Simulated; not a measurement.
# K on Nb(110): change of the work function, part 2 of 5

How does K on the top site change the work function of Nb(110) as the layer fills?

Plane-wave DFT, PBE-D3(BJ), built-in PAW (the session's first sound run).

So far, work function, upper face (eV): step 2 (the clean slab) 4.47.

## (3) Adsorbate added, k-mesh 4×4×1, coverage 0.111 ML

System of this step: KNb36 (K/Nb(110)). The cell holds 37 atoms: 36 Nb and 1 K. Its edges and angles: a = 8.574 Å, b = 8.574 Å, c = 28.704 Å, α = 90.0°, β = 90.0°, γ = 70.5°. Vacuum lies along c.

The clean slab as it ended is repeated in the plane and the adsorbate is set on one face; the cell's size fixes the coverage, and the k-mesh shrinks with it to keep the sampling density about even. Adsorbate and upper layers relax, since the dipole depends on the height.

input.yaml reads:

```yaml
crystal:
  lattice:
    - [7.0003571337, -4.95, 0.0]
    - [7.0003571337, 4.95, 0.0]
    - [0.0, 0.0, 28.704085496]
  atoms:
    - { symbol: Nb, position: [0.0, 0.0, 0.3135442166] }
    - { symbol: Nb, position: [0.1666666667, 0.1666666667, 0.3948376053] }
    - { symbol: Nb, position: [0.0, 0.0, 0.4753153404] }
    - { symbol: Nb, position: [0.1666666667, 0.1666666667, 0.5522066013] }
    - { symbol: Nb, position: [0.0, 0.3333333333, 0.3135442166] }
    - { symbol: Nb, position: [0.1666666667, 0.5, 0.3948376053] }
    - { symbol: Nb, position: [0.0, 0.3333333333, 0.4753153404] }
    - { symbol: Nb, position: [0.1666666667, 0.5, 0.5522066013] }
    - { symbol: Nb, position: [0.0, 0.6666666667, 0.3135442166] }
    - { symbol: Nb, position: [0.1666666667, 0.8333333333, 0.3948376053] }
    - { symbol: Nb, position: [0.0, 0.6666666667, 0.4753153404] }
    - { symbol: Nb, position: [0.1666666667, 0.8333333333, 0.5522066013] }
    - { symbol: Nb, position: [0.3333333333, 0.0, 0.3135442166] }
    - { symbol: Nb, position: [0.5, 0.1666666667, 0.3948376053] }
    - { symbol: Nb, position: [0.3333333333, 0.0, 0.4753153404] }
    - { symbol: Nb, position: [0.5, 0.1666666667, 0.5522066013] }
    - { symbol: Nb, position: [0.3333333333, 0.3333333333, 0.3135442166] }
    - { symbol: Nb, position: [0.5, 0.5, 0.3948376053] }
    - { symbol: Nb, position: [0.3333333333, 0.3333333333, 0.4753153404] }
    - { symbol: Nb, position: [0.5, 0.5, 0.5522066013] }
    - { symbol: Nb, position: [0.3333333333, 0.6666666667, 0.3135442166] }
    - { symbol: Nb, position: [0.5, 0.8333333333, 0.3948376053] }
    - { symbol: Nb, position: [0.3333333333, 0.6666666667, 0.4753153404] }
    - { symbol: Nb, position: [0.5, 0.8333333333, 0.5522066013] }
    - { symbol: Nb, position: [0.6666666667, 0.0, 0.3135442166] }
    - { symbol: Nb, position: [0.8333333333, 0.1666666667, 0.3948376053] }
    - { symbol: Nb, position: [0.6666666667, 0.0, 0.4753153404] }
    - { symbol: Nb, position: [0.8333333333, 0.1666666667, 0.5522066013] }
    - { symbol: Nb, position: [0.6666666667, 0.3333333333, 0.3135442166] }
    - { symbol: Nb, position: [0.8333333333, 0.5, 0.3948376053] }
    - { symbol: Nb, position: [0.6666666667, 0.3333333333, 0.4753153404] }
    - { symbol: Nb, position: [0.8333333333, 0.5, 0.5522066013] }
    - { symbol: Nb, position: [0.6666666667, 0.6666666667, 0.3135442166] }
    - { symbol: Nb, position: [0.8333333333, 0.8333333333, 0.3948376053] }
    - { symbol: Nb, position: [0.6666666667, 0.6666666667, 0.4753153404] }
    - { symbol: Nb, position: [0.8333333333, 0.8333333333, 0.5522066013] }
    - { symbol: K, position: [0.1666666667, 0.1666666667, 0.6864557834] }
kpoints:
  mp_grid: { grid: [4, 4, 1] }
hamiltonian:
  xc: pbe
  dispersion: d3bj
scf:
  occupations: { method: fermi_dirac, width: 0.1 }
  convergence: { dr2_threshold: 1.0e-08 }
efield:
  axis: 3
  dipole_correction: true
  ramp_position: 0.97
  ramp_width: 0.06
relax:
  f_tol: 0.02
  max_steps: 60
  constraints:
    - { sites: [0, 1, 4, 5, 8, 9, 12, 13, 16, 17, 20, 21, 24, 25, 28, 29, 32, 33] }
output:
  bader: true
  write_potential: true
  write_density: true
  volumetric_format: npy
```

Run with:

```bash
$ dft run input.yaml --threads 4 --pin off --max-ram 12288MiB --backend cpu --events-out ev --progress --plain --runs-dir out
```

Numbers of over 12 decimals in the logs are rounded to 6 here.

The log of the run:

```text
[...]
Crystal: 37 atoms, lattice volume = 1989.295 Å³
Basis set: ecut = 420 eV, 38929 PW (Γ), exchange–correlation on 120×120×384 points (8 copies of the dense FFT grid, shifted against one another)
Bands: 287, of which v1, the nominal top of the filled ones, is band 239 counted from 1 (238 counted from 0)
Symmetry: 4 space group operations
[...]
k-points: 7 of 16
[...]
SCF iter   1: F=—  HF=-165424.291977 eV  |F-HF|=—  |Δ(HF+E_count)|=         —  Δρ=8.28e-3  dr2=2.64e1  ethr=1.77e-3  p=1.445 e·Å  D=1.31e-1 V/Å  ΔV_dip=-3.77 eV  dr2_dipole=6.05e0  V_vac-E_F(+/−)=1.17/4.95 eV  ⟨swp⟩=12.0  Hψ=10108  notcnv=0  defer=1
[...]
SCF iter  10: F=-165423.513392 eV  HF=-165423.513392 eV  |F-HF|=5.53e-10  |Δ(HF+E_count)|=   5.22e-8  Δρ=3.46e-7  dr2=6.49e-9  ethr=2.10e-12  p=1.123 e·Å  D=1.02e-1 V/Å  ΔV_dip=-2.93 eV  dr2_dipole=4.08e-10  V_vac-E_F(+/−)=1.60/4.54 eV  ⟨swp⟩=11.6  Hψ=14273  notcnv=0
SCF 1 converged in 10 iterations: F = -165423.513392 eV  dr2 = 6.49e-9
[...]
relax step   1: F+E_penalty+E_count = -165423.51339239 eV  Δ(F+E_penalty+E_count) = +0.000e0 eV  max|allowed force component| = 7.551e-1 eV/Å  Δτ_max = 0.0000 Å  (10 SCF iters, accepted)
[...]
SCF iter   9: F=-165423.606143 eV  HF=-165423.606143 eV  |F-HF|=9.05e-9  |Δ(HF+E_count)|=   6.08e-8  Δρ=3.68e-7  dr2=5.31e-9  ethr=2.10e-12  p=1.064 e·Å  D=9.67e-2 V/Å  ΔV_dip=-2.78 eV  dr2_dipole=4.91e-12  V_vac-E_F(+/−)=1.76/4.54 eV  ⟨swp⟩=11.1  Hψ=14401  notcnv=0
SCF 2 converged in 9 iterations: F = -165423.606143 eV  dr2 = 5.31e-9
[...]
relax step   2: F+E_penalty+E_count = -165423.60614333 eV  Δ(F+E_penalty+E_count) = -9.275e-2 eV  max|allowed force component| = 7.243e-1 eV/Å  Δτ_max = 0.1796 Å  (9 SCF iters, accepted)
SCF iter   1: F=—  HF=-165423.785388 eV  |F-HF|=—  |Δ(HF+E_count)|=         —  Δρ=1.71e-3  dr2=2.47e-1  ethr=8.05e-4  p=1.064 e·Å  D=9.67e-2 V/Å  ΔV_dip=-2.78 eV  dr2_dipole=4.25e-2  V_vac-E_F(+/−)=1.77/4.54 eV  ⟨swp⟩=4.3  Hψ=3988  notcnv=0
[...]
SCF iter   9: F=-165423.778655 eV  HF=-165423.778655 eV  |F-HF|=2.76e-9  |Δ(HF+E_count)|=   3.60e-8  Δρ=2.24e-7  dr2=2.27e-9  ethr=2.10e-12  p=0.990 e·Å  D=9.01e-2 V/Å  ΔV_dip=-2.59 eV  dr2_dipole=2.74e-10  V_vac-E_F(+/−)=1.95/4.54 eV  ⟨swp⟩=10.9  Hψ=12952  notcnv=0
SCF 3 converged in 9 iterations: F = -165423.778655 eV  dr2 = 2.27e-9
relax step   3: F+E_penalty+E_count = -165423.77865472 eV  Δ(F+E_penalty+E_count) = -1.725e-1 eV  max|allowed force component| = 5.002e-1 eV/Å  Δτ_max = 0.1966 Å  (9 SCF iters, accepted)
[...]
relax step   4: F+E_penalty+E_count = -165423.85548301 eV  Δ(F+E_penalty+E_count) = -7.683e-2 eV  max|allowed force component| = 2.030e-1 eV/Å  Δτ_max = 0.1927 Å  (9 SCF iters, accepted)
[...]
relax step   5: F+E_penalty+E_count = -165423.86802879 eV  Δ(F+E_penalty+E_count) = -1.255e-2 eV  max|allowed force component| = 1.099e-1 eV/Å  Δτ_max = 0.1961 Å  (9 SCF iters, accepted)
SCF iter   1: F=—  HF=-165423.872646 eV  |F-HF|=—  |Δ(HF+E_count)|=         —  Δρ=4.35e-4  dr2=1.15e-2  ethr=1.75e-5  p=0.841 e·Å  D=7.65e-2 V/Å  ΔV_dip=-2.20 eV  dr2_dipole=1.19e-3  V_vac-E_F(+/−)=2.34/4.54 eV  ⟨swp⟩=3.1  Hψ=3697  notcnv=0
[...]
SCF iter   8: F=-165423.872232 eV  HF=-165423.872232 eV  |F-HF|=3.67e-9  |Δ(HF+E_count)|=   3.10e-8  Δρ=1.74e-7  dr2=1.30e-9  ethr=2.10e-12  p=0.867 e·Å  D=7.88e-2 V/Å  ΔV_dip=-2.26 eV  dr2_dipole=1.91e-11  V_vac-E_F(+/−)=2.27/4.54 eV  ⟨swp⟩=10.6  Hψ=13966  notcnv=0
SCF 6 converged in 8 iterations: F = -165423.872232 eV  dr2 = 1.30e-9
relax step   6: F+E_penalty+E_count = -165423.87223218 eV  Δ(F+E_penalty+E_count) = -4.203e-3 eV  max|allowed force component| = 1.326e-2 eV/Å  Δτ_max = 0.0561 Å  (8 SCF iters, accepted)
NSCF: frozen V_eff on 7 k-points
[...]
SCF converged after 8 iterations
Free energy (F): -165423.872232 eV
[...]
Internal energy: -165422.331542 eV  (E = F + TS)
E sigma→0 (E₀):  -165423.101887 eV
Entropy (-TS):   -1.540690 eV (-41.640 meV/atom)
Fermi energy:    3.805000 eV
Dipole field:    D = 0.078828 V/Å  (p = 0.866594 e·Å, saw-weighted, corrected)
Work function:   Φ+ = 2.2748 eV   Φ− = 4.5375 eV
[...]
--- Forces (eV/Å), atoms counted from 1 ---
  atom   1  Nb     0.00068290    -0.00000000     0.49850169
  atom   2  Nb     0.00000000     0.00000000    -0.55456437
  atom   3  Nb    -0.00351470    -0.00000000    -0.00116204
  atom   4  Nb     0.00000000     0.00000000    -0.01325693
  atom   5  Nb     0.00000000    -0.01122746     0.49521026
  atom   6  Nb     0.02033624    -0.00732469    -0.50695667
  atom   7  Nb    -0.00000000     0.00303020     0.00463082
  atom   8  Nb     0.00009417     0.00417863     0.00025908
  atom   9  Nb    -0.00051463    -0.00455814     0.50689308
  atom  10  Nb    -0.02033624     0.00732469    -0.50695667
  atom  11  Nb    -0.00194877    -0.00034443    -0.00072861
  atom  12  Nb    -0.00009417    -0.00417863     0.00025908
  atom  13  Nb    -0.00000000     0.01122746     0.49521026
  atom  14  Nb     0.02033624     0.00732469    -0.50695667
  atom  15  Nb     0.00000000    -0.00303020     0.00463082
  atom  16  Nb     0.00009417    -0.00417863     0.00025908
  atom  17  Nb    -0.00068290     0.00000000     0.49850169
  atom  18  Nb    -0.01902176     0.00000000    -0.45251155
  atom  19  Nb     0.00351470     0.00000000    -0.00116204
  atom  20  Nb     0.00285246    -0.00000000     0.00462513
  atom  21  Nb     0.00051463     0.00455814     0.50689308
  atom  22  Nb     0.00000000    -0.00846832    -0.50907549
  atom  23  Nb     0.00194877     0.00034443    -0.00072861
  atom  24  Nb    -0.00000000    -0.00575691    -0.00293348
  atom  25  Nb    -0.00051463     0.00455814     0.50689308
  atom  26  Nb    -0.02033624    -0.00732469    -0.50695667
  atom  27  Nb    -0.00194877     0.00034443    -0.00072861
  atom  28  Nb    -0.00009417     0.00417863     0.00025908
  atom  29  Nb     0.00051463    -0.00455814     0.50689308
  atom  30  Nb    -0.00000000     0.00846832    -0.50907549
  atom  31  Nb     0.00194877    -0.00034443    -0.00072861
  atom  32  Nb     0.00000000     0.00575691    -0.00293348
  atom  33  Nb     0.00000000     0.00000000     0.49740590
  atom  34  Nb     0.01902176    -0.00000000    -0.45251155
  atom  35  Nb    -0.00000000    -0.00000000    -0.00316980
  atom  36  Nb    -0.00285246     0.00000000     0.00462513
  atom  37  K     -0.00000000     0.00000000     0.00110415
  max |Σ_I F_I| component: 4.29e-5 eV/Å
--- Band table (eV; the first three rows and the last of 7) ---
  k-point 0: bands = [... 235 lower, 4.0067, 4.0296, 4.0305, 4.0545, 4.0675, 4.0720, 4.1306, 4.1365, ... 44 higher]
  k-point 1: bands = [... 235 lower, 3.7690, 3.8155, 3.8391, 3.8607, 3.8796, 3.9103, 3.9684, 4.0067, ... 44 higher]
  k-point 2: bands = [... 235 lower, 3.6360, 3.6476, 3.6591, 3.7699, 3.7805, 3.8806, 3.9083, 3.9608, ... 44 higher]
  k-point 6: bands = [... 235 lower, 3.5922, 3.6610, 3.6664, 3.6724, 3.6772, 3.7123, 3.7583, 3.7591, ... 44 higher]
--- Relaxed structure (6 steps of the walk, 6 accepted, 0 SCFs on fresh bases) ---
  F+E_penalty+E_count = -165423.87223218 eV   max|allowed force component| = 1.326e-2 eV/Å
  atoms:
    - { symbol: Nb, position: [1.6666659794015238e-11, 1.6666659794015238e-11, 0.313544] }
    - { symbol: Nb, position: [0.166667, 0.166667, 0.3948376053] }
    - { symbol: Nb, position: [-0.000875222, -0.000875222, 0.475125] }
    - { symbol: Nb, position: [0.166667, 0.166667, 0.549167] }
    - { symbol: Nb, position: [1.6666640290097234e-11, 0.333333, 0.313544] }
    - { symbol: Nb, position: [0.166667, 0.500000, 0.3948376053] }
    - { symbol: Nb, position: [-0.00144269, 0.334776, 0.474568] }
    - { symbol: Nb, position: [0.167126, 0.500536, 0.553099] }
    - { symbol: Nb, position: [1.666661253452162e-11, 0.666667, 0.313544] }
    - { symbol: Nb, position: [0.166667, 0.833333, 0.3948376053] }
    - { symbol: Nb, position: [-0.00020136, 0.666294, 0.475186] }
    - { symbol: Nb, position: [0.166207, 0.832798, 0.553099] }
    - { symbol: Nb, position: [0.333333, 1.6666640290097234e-11, 0.313544] }
    - { symbol: Nb, position: [0.500000, 0.166667, 0.3948376053] }
    - { symbol: Nb, position: [0.334776, -0.00144269, 0.474568] }
    - { symbol: Nb, position: [0.500536, 0.167126, 0.553099] }
    - { symbol: Nb, position: [0.333333, 0.333333, 0.313544] }
    - { symbol: Nb, position: [0.500000, 0.500000, 0.3948376053] }
    - { symbol: Nb, position: [0.334209, 0.334209, 0.475125] }
    - { symbol: Nb, position: [0.500935, 0.500935, 0.553077] }
    - { symbol: Nb, position: [0.333333, 0.666667, 0.313544] }
    - { symbol: Nb, position: [0.500000, 0.833333, 0.3948376053] }
    - { symbol: Nb, position: [0.333535, 0.667039, 0.475186] }
    - { symbol: Nb, position: [0.498896, 0.834437, 0.553525] }
    - { symbol: Nb, position: [0.666667, 1.666661253452162e-11, 0.313544] }
    - { symbol: Nb, position: [0.833333, 0.166667, 0.3948376053] }
    - { symbol: Nb, position: [0.666294, -0.00020136, 0.475186] }
    - { symbol: Nb, position: [0.832798, 0.166207, 0.553099] }
    - { symbol: Nb, position: [0.666667, 0.333333, 0.313544] }
    - { symbol: Nb, position: [0.833333, 0.500000, 0.3948376053] }
    - { symbol: Nb, position: [0.667039, 0.333535, 0.475186] }
    - { symbol: Nb, position: [0.834437, 0.498896, 0.553525] }
    - { symbol: Nb, position: [0.666667, 0.666667, 0.313544] }
    - { symbol: Nb, position: [0.833333, 0.833333, 0.3948376053] }
    - { symbol: Nb, position: [0.666667, 0.666667, 0.475187] }
    - { symbol: Nb, position: [0.832399, 0.832399, 0.553077] }
    - { symbol: K, position: [0.166667, 0.166667, 0.661759] }
--- Bader charges: 37 sites ---
  site symbol  charge [e]  shift [e]
     0     Nb     -0.0876     0.0000
     1     Nb      0.0863     0.0000
     2     Nb      0.0921     0.0000
     3     Nb     -0.2797     0.0000
     4     Nb     -0.0863     0.0000
     5     Nb      0.0865     0.0000
     6     Nb      0.0730     0.0000
     7     Nb     -0.1683     0.0000
     8     Nb     -0.0880     0.0000
     9     Nb      0.0865     0.0000
    10     Nb      0.0826     0.0000
    11     Nb     -0.1683     0.0000
    12     Nb     -0.0863     0.0000
    13     Nb      0.0865     0.0000
    14     Nb      0.0730     0.0000
    15     Nb     -0.1683     0.0000
    16     Nb     -0.0876     0.0000
    17     Nb      0.0919     0.0000
    18     Nb      0.0921     0.0000
    19     Nb     -0.1227     0.0000
    20     Nb     -0.0880     0.0000
    21     Nb      0.0893     0.0000
    22     Nb      0.0826     0.0000
    23     Nb     -0.1460     0.0000
    24     Nb     -0.0880     0.0000
    25     Nb      0.0865     0.0000
    26     Nb      0.0825     0.0000
    27     Nb     -0.1683     0.0000
    28     Nb     -0.0880     0.0000
    29     Nb      0.0894     0.0000
    30     Nb      0.0826     0.0000
    31     Nb     -0.1460     0.0000
    32     Nb     -0.0884     0.0000
    33     Nb      0.0919     0.0000
    34     Nb      0.0902     0.0000
    35     Nb     -0.1227     0.0000
    36      K      0.7333     0.0000
  estimated error of the sums over rays = 9.8e-4 e
```

The job ended after 14 min (4 threads of Arm Neoverse V2, shared host; peak memory 10 GiB; 56 min of CPU time).

Relaxation path:

```
step  energy less that of the first step (eV)  largest force component (eV/Å)
   1                                   0.0000                          0.7551
   2                                  -0.0928                          0.7243
   3                                  -0.2653                          0.5002
   4                                  -0.3421                          0.2030
   5                                  -0.3546                          0.1099
   6                                  -0.3588                          0.0133
```

Forces are held to the 4 operations that the run works with; a distortion that breaks them can't arise in this run.

The atoms that moved most (Å):

```
atom      dx      dy      dz  length
 K37   0.000   0.000  -0.709   0.709
 Nb4   0.000   0.000  -0.087   0.087
Nb32   0.000  -0.011   0.038   0.039
Nb24   0.000   0.011   0.038   0.039
Nb36  -0.013   0.000   0.025   0.028
Nb20   0.013   0.000   0.025   0.028
Nb28  -0.007   0.000   0.026   0.027
 Nb8   0.007   0.000   0.026   0.027
```

Final coordinates:

```cif
data_structure
_symmetry_space_group_name_H-M 'P 1'
_symmetry_Int_Tables_number 1
_cell_length_a 8.5737
_cell_length_b 8.5737
_cell_length_c 28.7041
_cell_angle_alpha 90.000
_cell_angle_beta 90.000
_cell_angle_gamma 70.529
_cell_volume 1989.29
loop_
_atom_site_label
_atom_site_type_symbol
_atom_site_fract_x
_atom_site_fract_y
_atom_site_fract_z
_atom_site_occupancy
Nb1 Nb 0.00000 0.00000 0.31354 1
Nb2 Nb 0.16667 0.16667 0.39484 1
Nb3 Nb 0.99912 0.99912 0.47513 1
Nb4 Nb 0.16667 0.16667 0.54917 1
Nb5 Nb 0.00000 0.33333 0.31354 1
Nb6 Nb 0.16667 0.50000 0.39484 1
Nb7 Nb 0.99856 0.33478 0.47457 1
Nb8 Nb 0.16713 0.50054 0.55310 1
Nb9 Nb 0.00000 0.66667 0.31354 1
Nb10 Nb 0.16667 0.83333 0.39484 1
Nb11 Nb 0.99980 0.66629 0.47519 1
Nb12 Nb 0.16621 0.83280 0.55310 1
Nb13 Nb 0.33333 0.00000 0.31354 1
Nb14 Nb 0.50000 0.16667 0.39484 1
Nb15 Nb 0.33478 0.99856 0.47457 1
Nb16 Nb 0.50054 0.16713 0.55310 1
Nb17 Nb 0.33333 0.33333 0.31354 1
Nb18 Nb 0.50000 0.50000 0.39484 1
Nb19 Nb 0.33421 0.33421 0.47513 1
Nb20 Nb 0.50093 0.50093 0.55308 1
Nb21 Nb 0.33333 0.66667 0.31354 1
Nb22 Nb 0.50000 0.83333 0.39484 1
Nb23 Nb 0.33353 0.66704 0.47519 1
Nb24 Nb 0.49890 0.83444 0.55352 1
Nb25 Nb 0.66667 0.00000 0.31354 1
Nb26 Nb 0.83333 0.16667 0.39484 1
Nb27 Nb 0.66629 0.99980 0.47519 1
Nb28 Nb 0.83280 0.16621 0.55310 1
Nb29 Nb 0.66667 0.33333 0.31354 1
Nb30 Nb 0.83333 0.50000 0.39484 1
Nb31 Nb 0.66704 0.33353 0.47519 1
Nb32 Nb 0.83444 0.49890 0.55352 1
Nb33 Nb 0.66667 0.66667 0.31354 1
Nb34 Nb 0.83333 0.83333 0.39484 1
Nb35 Nb 0.66667 0.66667 0.47519 1
Nb36 Nb 0.83240 0.83240 0.55308 1
K37 K 0.16667 0.16667 0.66176 1
```

Numbers from this step:

| Property | Result |
| --- | --- |
| energy at zero smearing | -165423.1019 eV |
| work function, upper face | 2.275 eV |
| work function, lower face | 4.538 eV |
| dipole along the normal | 0.8666 e·Å |
| step between the vacuum levels | -2.263 eV |

Running mean over 2.333 Å of the planar mean; the ramp of the sawtooth is left out. Electron's electrostatic potential energy less the Fermi level against z:

z (Å), electron's electrostatic potential energy less the Fermi level (eV) and a bar from the least value:
```
        4        4.5 ##############################
        5        4.5 ##############################
        6        4.3 ##############################
        7        2.8 ###########################
        8       -5.9 ###########
        9      -11.0 ##
       10      -11.0 ##
       11      -10.9 ##
       12      -11.2 #
       13      -11.2 #
       14      -11.3 #
       15      -12.0 
       16      -11.0 ##
       17       -4.6 #############
       18        2.0 #########################
       19        2.0 #########################
       20        1.9 #########################
       21        2.2 ##########################
       22        2.3 ##########################
       23        2.3 ##########################
       24        2.3 ##########################
       25        2.3 ##########################
```

The relaxation took 6 steps and lowered the energy by 0.36 eV; the largest force on the free atoms ends at 0.013 eV/Å.

The covered face has 2.27 eV, -2.20 eV against the clean one; the bare back face has moved by +0.00 eV, a measure of how thin the slab is.

(Continued in part 3 of 5.)

[Logs are printed without paths, hosts, clocks, repeated set-up lines and the standing remarks that a program may print on its own settings, such as how far it seeks lower states.]

[Hosts, paths, dates, database ids (printed as entryN), source tags and the programs' standing remarks are cut or masked in the printed files.]

[Maps of the electrostatic potential energy from the program leave out the sawtooth potential of an applied field or a dipole correction, so their vacuum need not be flat; planar profiles and work functions include it.]
